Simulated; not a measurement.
An input for the program (BN (honeycomb monolayer)):

```yaml
crystal:
  lattice:
    - [2.5113596671, 0.0, 0.0]
    - [-1.2556798335, 2.1749012698, 0.0]
    - [0.0, 0.0, 23.2]
  atoms:
    - { symbol: B, position: [0.3333333333, 0.6666666667, 0.4999996742] }
    - { symbol: "N", position: [0.6666666667, 0.3333333333, 0.5000003258] }
  periodic: [true, true, false]
kpoints:
  mp_grid: { grid: [12, 12, 1] }
hamiltonian:
  xc: pbe
  pseudopotentials: { kind: paw, paw: { folder: soft_1 } }
scf:
  occupations: { method: fixed }
  convergence: { dr2_threshold: 1.0e-10 }
gw:
  n_empty_bands: 331
  ecut_chi: 110.0
  qp_bands: [v2, c2]
  qp_kpoints: band_edges
  screening: { model: contour_deformation }
```

```sh
dft run input.yaml --threads 3 --pin off --max-ram 92160MiB --backend cuda --events-out ev --progress --plain --runs-dir out --devices 1 --max-vram 13GiB
```

**Question.** How long will it take on 1 × NVIDIA H100 80GB HBM3 (shared by 6 runs) with 3 threads of AMD EPYC 7R13 (Zen 3), shared host, and how much memory?

It took 36 s; on shared hardware allow 18 s to 73 s. Peak host memory was 1.8 GiB. The sizes that set the cost: 2471 plane waves a state, 19 irreducible k points, 335 bands summed, 327 plane waves in the screening and 9 SCF cycles.

The screening grows as filled bands × empty bands × pairs of k points, times the square of the screening basis for the matrix.

[Paths, hosts, dates, memory and timing lines, banners, echoed tables and standing remarks are left out of the program output.]

[Logs are printed without paths, hosts, clocks, repeated set-up lines and the standing remarks that a program may print on its own settings, such as how far it seeks lower states.]

[Runs of the session that timed out or met a known fault of the program may be left out.]

[Cells called generated may have been cut or substituted from an entry of the Crystallography Open Database or the Materials Project.]

[Hosts, paths, dates, database ids (printed as entryN), source tags and the programs' standing remarks are cut or masked in the printed files.]
